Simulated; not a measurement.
# Band gap of Si2MoN4 (MoSi2N4 type monolayer) from density functionals to GW

Aim: the gap of Si2MoN4 (MoSi2N4 type monolayer) at several levels of theory on one structure, with the time that each takes.

Method: density functionals, hybrids and G0W0, plane waves, PAW.

Report form: the programs' logs are mostly left out.

## 1. Set-up

The cell holds 7 atoms: 1 Mo, 4 N and 2 Si. Cell: a = 2.878 Å, b = 2.878 Å, c = 37.100 Å, α = 90.0°, β = 90.0°, γ = 120.0°. It derives from Mo1N4Si2. Vacuum lies along c.

The structure was relaxed with PBEsol-D3(BJ). At the settings of the band run the largest force is still 0.09 eV/Å. The runs that relaxed it are not among those shown. The Coulomb interaction is cut off across the vacuum.

The logs state that the PAW files were generated under PBE.

## 2. PBEsol on the 9×9×1 mesh

Levels along a band path and on the mesh show where this functional puts the band edges.

This step: DFT, PBEsol, plane waves, PAW; PAW set soft_1.

The input, input.yaml:

```yaml
crystal:
  lattice:
    - [2.8780340229, 0.0, 0.0]
    - [-1.4390170115, 2.4924505768, 0.0]
    - [0.0, 0.0, 37.1]
  atoms:
    - { symbol: Mo, position: [0.0, 0.0, 0.5] }
    - { symbol: "N", position: [0.3333333333, 0.6666666667, 0.5332612056] }
    - { symbol: "N", position: [0.3333333333, 0.6666666667, 0.4667387944] }
    - { symbol: Si, position: [0.3333333333, 0.6666666667, 0.5800318078] }
    - { symbol: Si, position: [0.3333333333, 0.6666666667, 0.4199681922] }
    - { symbol: "N", position: [0.6666666667, 0.3333333333, 0.593824925] }
    - { symbol: "N", position: [0.6666666667, 0.3333333333, 0.406175075] }
  periodic: [true, true, false]
kpoints:
  mp_grid: { grid: [9, 9, 1] }
  band_path:
    path:
      - [0, 0, 0]
      - [0.5, 0, 0]
      - [0.3333333333333, 0.3333333333333, 0]
      - [0, 0, 0]
    npoints: 10
hamiltonian:
  xc: pbesol
  pseudopotentials: { kind: paw, paw: { folder: soft_1 }, xc_functional: pbe }
scf:
  occupations: { method: fermi_dirac, width: 0.02 }
  n_extra_bands: 6
output:
  eigenvalues: true
  forces: true
  stress: true
  write_density: true
  write_potential: true
  elf: true
  volumetric_format: npy
```

Run with:

```bash
$ dft run input.yaml --threads 2 --pin off --max-ram 92160MiB --backend cuda --events-out ev --progress --plain --runs-dir out --devices 1 --max-vram 13GiB
```

The job ended after 7 s (1 × NVIDIA H100 80GB HBM3 (shared by 6 runs) with 2 threads of AMD EPYC 7R13 (Zen 3), shared host; peak memory 0.99 GiB).

Numbers from this step:

```yaml
filled_bands: 21
gap: 1.779 eV
valence_top_at: Γ
conduction_bottom_at: K
least_direct_gap: 2.145 eV
cell_height: 37.1 Å
thickness_between_outer_atoms: 6.962 Å
ionisation_potential_top_face: 5.414 eV
electron_affinity_top_face: 3.635 eV
```

Over mesh and path the gap is 1.779 eV, from k = Γ to k = (0.333, 0.333, 0.000). The least direct gap found is 2.145 eV, at k = (0.333, 0.333, 0.000). The program's warnings for this run: xc potential rough in thin density.

## 3. PBEsol+SOC on the 9×9×1 mesh

This run has two-component orbitals with spin-orbit coupling.

This step: DFT, PBEsol with spin-orbit coupling, plane waves, PAW; PAW set soft_1.

Edit input.yaml of step 2 so:

```diff
@@ -17,14 +17,13 @@
   band_path:
-    path:
-      - [0, 0, 0]
-      - [0.5, 0, 0]
-      - [0.3333333333333, 0.3333333333333, 0]
-      - [0, 0, 0]
-    npoints: 10
+    path: [[0.0, 0.0, 0.0], [0.5, 0.0, 0.0], [0.3333333333, 0.3333333333, 0.0]]
+    npoints: 1
 hamiltonian:
   xc: pbesol
-  pseudopotentials: { kind: paw, paw: { folder: soft_1 }, xc_functional: pbe }
+  pseudopotentials: { kind: paw_fr, paw: { folder: soft_1 }, xc_functional: pbe }
 scf:
-  occupations: { method: fermi_dirac, width: 0.02 }
-  n_extra_bands: 6
+  occupations: { method: fixed }
+  n_extra_bands: 12
+magnetization:
+  noncollinear: true
+  spin_orbit: true
 output:
@@ -33,5 +32 @@
   stress: true
-  write_density: true
-  write_potential: true
-  elf: true
-  volumetric_format: npy
```

Run time: 9.8 s. Hardware: 1 × NVIDIA H100 80GB HBM3 (shared by 6 runs) with 2 threads; peak memory 1 GiB.

Numbers from this step:

| Property | Result |
| --- | --- |
| gap | 1.776 eV |
| valence top at | Γ |
| conduction bottom at | K |
| least direct gap | 2.078 eV |
| cell height | 37.1 Å |
| thickness between outer atoms | 6.962 Å |
| ionisation potential (top face) | 5.414 eV |
| electron affinity (top face) | 3.637 eV |

Over mesh and listed points the gap is 1.776 eV, from k = Γ to k = (0.333, 0.333, 0.000). The least direct gap found is 2.078 eV, at k = (0.333, 0.333, 0.000). PBEsol+SOC against PBEsol: 1.776 − 1.779 = −0.003 eV, with the same mesh, set of files (read in its fully relativistic form for the spin-orbit run) and cutoff, and both edges at the same k points. The spin-orbit run sees mesh and listed points alone, so its gap is an upper bound: the coupling can move an edge off these points, the more so as this crystal has no centre of inversion, and the change over the zone, its sign included where it is small, is not known.

## 4. HSE06 on the 9×9×1 mesh

HSE06 mixes in a quarter of exact exchange at short range.

This step: DFT, HSE06, plane waves, PAW; PAW set soft_1.

Edit input.yaml of step 3 so:

```diff
@@ -20,13 +20,8 @@
 hamiltonian:
-  xc: pbesol
-  pseudopotentials: { kind: paw_fr, paw: { folder: soft_1 }, xc_functional: pbe }
+  xc: hse06
+  pseudopotentials: { kind: paw, paw: { folder: soft_1 } }
 scf:
   occupations: { method: fixed }
-  n_extra_bands: 12
-magnetization:
-  noncollinear: true
-  spin_orbit: true
+  n_extra_bands: 6
 output:
   eigenvalues: true
-  forces: true
-  stress: true
```

Run time: 28 s. Hardware: 1 × NVIDIA H100 80GB HBM3 (shared by 6 runs) with 2 threads; peak memory 1.8 GiB; 37 s of CPU time.

This step gave:

```
gap                             : 2.344 eV
valence top at                  : Γ
conduction bottom at            : K
least direct gap                : 2.637 eV
ionisation potential (top face) : 5.936 eV
electron affinity (top face)    : 3.591 eV
exact-exchange fraction         : 0.25
```

Over mesh and listed points the gap is 2.344 eV, from k = Γ to k = (0.333, 0.333, 0.000). The least direct gap found is 2.637 eV, at k = (0.333, 0.333, 0.000). HSE06 against PBEsol: 2.344 − 1.779 = +0.565 eV, with the same mesh, files and cutoff, and both edges at the same k points. The program's warnings for this run: metallic iterate.

## 5. G0W0@PBEsol, 9×9×1 mesh, 316 empty bands, screening to 65 eV, PAW set soft_1 files

G0W0 replaces the xc potential by a self-energy built once from the orbitals of the start. Levels are corrected in the window of bands that the input names, at points of the mesh.

This step: G0W0 on PBEsol, plane waves, PAW; PAW set soft_1.

Edit input.yaml of step 4 so:

```diff
@@ -16,12 +16,13 @@
   mp_grid: { grid: [9, 9, 1] }
-  band_path:
-    path: [[0.0, 0.0, 0.0], [0.5, 0.0, 0.0], [0.3333333333, 0.3333333333, 0.0]]
-    npoints: 1
 hamiltonian:
-  xc: hse06
-  pseudopotentials: { kind: paw, paw: { folder: soft_1 } }
+  xc: pbesol
+  pseudopotentials: { kind: paw, paw: { folder: soft_1 }, xc_functional: pbe }
 scf:
   occupations: { method: fixed }
-  n_extra_bands: 6
-output:
-  eigenvalues: true
+  convergence: { dr2_threshold: 1.0e-10 }
+gw:
+  n_empty_bands: 316
+  ecut_chi: 65.0
+  qp_bands: [v2, c2]
+  qp_kpoints: band_edges
+  screening: { model: contour_deformation }
```

Run time: 60 s. Hardware: 1 × NVIDIA H100 80GB HBM3 (shared by 6 runs) with 2 threads; peak memory 1.7 GiB; 100 s of CPU time.

This step gave:

```
bands summed                                    : 337
plane waves in the screening matrix             : 283
G0W0 gap over the corrected points              : 2.697 eV
k of the valence top                            : 0, 0, 0
k of the conduction bottom                      : 0.3333, 0.3333, 0
starting gap on the mesh                        : 1.779 eV
Z at the valence top                            : 0.7621
Z at the conduction bottom                      : 0.7586
least direct G0W0 gap over the corrected points : 3.001 eV
```

Over 9 of 12 irreducible mesh points the G0W0 gap is 2.697 eV, from k = Γ to k = (0.333, 0.333, 0.000). The PBEsol gap of this run on the mesh is 1.779 eV. The two states that bound the G0W0 gap lie that far apart at the start, so the correction of the gap is 2.697 − 1.779 = +0.918 eV.

## 6. All levels together

Each gap is the least one over the points named; times are wall times on shared hosts, not benchmarks. A G0W0 time includes the run's own self-consistent start. Runs with listed points see these and the mesh alone, so an edge that moves elsewhere is missed. Rows marked * are further runs, not shown as steps, whose inputs differ from the G0W0 step on the same start in the columns given; solver thresholds can differ too.

```
       level   mesh       files, cutoff  bands summed, screening                           points  gap (eV)  valence top      conduction bottom  least direct gap (eV)   time
      PBEsol  9×9×1  soft_1 PAW, 420 eV                        -                    mesh and path     1.779            Γ  (0.333, 0.333, 0.000)                  2.145    7 s
  PBEsol+SOC  9×9×1  soft_1 PAW, 420 eV                        -           mesh and listed points     1.776            Γ  (0.333, 0.333, 0.000)                  2.078  9.8 s
       HSE06  9×9×1  soft_1 PAW, 420 eV                        -           mesh and listed points     2.344            Γ  (0.333, 0.333, 0.000)                  2.637   28 s
G0W0@PBEsol*  9×9×1  soft_1 PAW, 420 eV               151, 36 eV  9 of 12 irreducible mesh points     2.753            Γ  (0.333, 0.333, 0.000)                  3.030   23 s
 G0W0@PBEsol  9×9×1  soft_1 PAW, 420 eV               337, 65 eV  9 of 12 irreducible mesh points     2.697            Γ  (0.333, 0.333, 0.000)                  3.001   60 s
```

## 7. Results

| Item | Value |
| --- | --- |
| PBEsol, over mesh and path | 1.779 eV |
| PBEsol+SOC, over mesh and listed points | 1.776 eV |
| HSE06, over mesh and listed points | 2.344 eV |
| G0W0@PBEsol (337 bands, 9×9×1), over 9 of 12 irreducible mesh points | 2.697 eV |
| known limits | finite bands, screening cutoff and k mesh; no spin-orbit coupling in G0W0; screening cutoff under 40 eV in some runs |

What this shows: The rows run from 1.776 eV (PBEsol+SOC) to 2.753 eV (G0W0@PBEsol (151 bands, 9×9×1)). They differ in bands and screening cutoff of G0W0 and the points over which the gap was sought as well as in level, so only pairs that share these are like for like. PBEsol+SOC against PBEsol: 1.776 − 1.779 = −0.003 eV, with the same mesh, set of files (read in its fully relativistic form for the spin-orbit run) and cutoff, and both edges at the same k points. The spin-orbit run sees mesh and listed points alone, so its gap is an upper bound: the coupling can move an edge off these points, the more so as this crystal has no centre of inversion, and the change over the zone, its sign included where it is small, is not known. HSE06 against PBEsol: 2.344 − 1.779 = +0.565 eV, with the same mesh, files and cutoff, and both edges at the same k points. G0W0@PBEsol (337 bands, 9×9×1) moves the gap of its own start on the mesh by 2.697 − 1.779 = +0.918 eV, between the same two levels. Both edges that PBEsol shows over mesh and path lie at k points where levels were corrected. Levels at other points were not corrected, so a lower G0W0 gap elsewhere in the zone is not ruled out. What spin-orbit coupling does to the G0W0 levels was not computed, so no sum with the G0W0 gap is formed. For G0W0@PBEsol: from 151 bands and 36 eV to 337 bands and 65 eV the gap moves by 2.697 − 2.753 = −0.056 eV; bands and screening cutoff rise together, so their parts are not told apart. Two runs can't test a law of convergence, so the limit is not known. The G0W0 runs are scalar-relativistic. No pair of G0W0 runs that differ in the mesh alone is shown (9×9×1 is a supercell whose nearest images lie 26 Å apart), so the error from the mesh is not known here. G0W0 is shown with one set of atomic data (soft_1 PAW), so the error from the files is not known here. A screening cutoff under 40 eV is crude: G0W0@PBEsol with 151 bands at 36 eV.

[Paths, hosts, dates, memory and timing lines, banners, echoed tables and standing remarks are left out of the program output.]

[Logs are printed without paths, hosts, clocks, repeated set-up lines and the standing remarks that a program may print on its own settings, such as how far it seeks lower states.]

[Runs of the session that timed out or met a known fault of the program may be left out.]

[Cells called generated may have been cut or substituted from an entry of the Crystallography Open Database or the Materials Project.]

[Hosts, paths, dates, database ids (printed as entryN), source tags and the programs' standing remarks are cut or masked in the printed files.]
